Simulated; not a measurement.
# 2H-MoS2 3 layers, 2H (AA'): dipole of the cell against applied field, fitted and tested on a withheld row

System: 2H-MoS2 3 layers, 2H (AA'), 6 S and 3 Mo in the cell. Cell as run: a = 3.151, b = 3.151, c = 33.245 Å, angles 90.0, 90.0, 120.0°, 9 atoms. From the study “3-layer 2H-MoS2 (2H stacking) in a perpendicular field”.

Method: plane-wave DFT, PBE-D3(BJ), built-in PAW; response to a field along the normal, atoms held. The program's warnings: xc potential rough in thin density. Semilocal functionals give gaps that are too small, and excitons are not included. Spin-orbit coupling is left out, which matters for the bands of elements this heavy.

The table, with one value held back:

```tsv
applied field (V/Å)	dipole of the cell (e·Å)
-0.1	-0.0737
0	0.0000
0.1	?
0.2	0.1475
0.3	0.2213
```

Q: Choose a law, fit it, and give the withheld dipole of the cell (applied field = 0.1 V/Å).

**Law.** In a weak field the induced dipole is proportional to the field, so the points should lie on a straight line whose intercept is the permanent dipole. In symbols, p = c0 + c1 F, with dipole of the cell in e·Å.

**Fit.** Least squares on 4 rows: the means are 0.1 for F and 0.073775 for the value; the sums about the means are Sxx = 0.1 and Sxy = 0.07375. So c1 = Sxy/Sxx = 0.7375 and c0 = 0.073775 − c1 × 0.1 = 2.5000e-5.

```tsv
applied field (V/Å)	computed	fit	computed − fit
-0.1	-0.0737	-0.07373	0.00003
0	0.0000	0.00003	-0.00003
0.2	0.1475	0.14753	-0.00003
0.3	0.2213	0.22127	0.00002
```

The slope, 0.738 e Å²/V, is the response of the cell; times 14.40 eV Å it is a polarisability volume α of 10.6 Å³. Over the cell's area of 8.598 Å², 4πα/A = 15.5 Å, which in a slab model is d (1 − 1/ε).

**Prediction.** At applied field = 0.1 V/Å the law predicts 0.07378 e·Å. The computed value is 0.0737 e·Å, 0.00008 below the prediction (0.1 % of it). The row lies between fitted rows, so this is an interpolation. The miss is 3 times the rms residual of the fit, 0.00003.

Wall times in the study that this comes from, which may hold more runs than are used here (PBE-D3(BJ), MoS2, 9 atoms, k-mesh 18×18×1, cutoff 420 eV), all on 4 threads of Intel Xeon at 2.50GHz (Skylake/Cascade Lake), shared host:

| run | runs | wall time |
| --- | --- | --- |
| SCF, bands and DOS | 1 | 58 s |
| SCF and bands | 4 | 59 to 63 s each |

[Logs are printed without paths, hosts, clocks, repeated set-up lines and the standing remarks that a program may print on its own settings, such as how far it seeks lower states.]

[Hosts, paths, dates, database ids (printed as entryN), source tags and the programs' standing remarks are cut or masked in the printed files.]

[Maps of the electrostatic potential energy from the program leave out the sawtooth potential of an applied field or a dipole correction, so their vacuum need not be flat; planar profiles and work functions include it.]
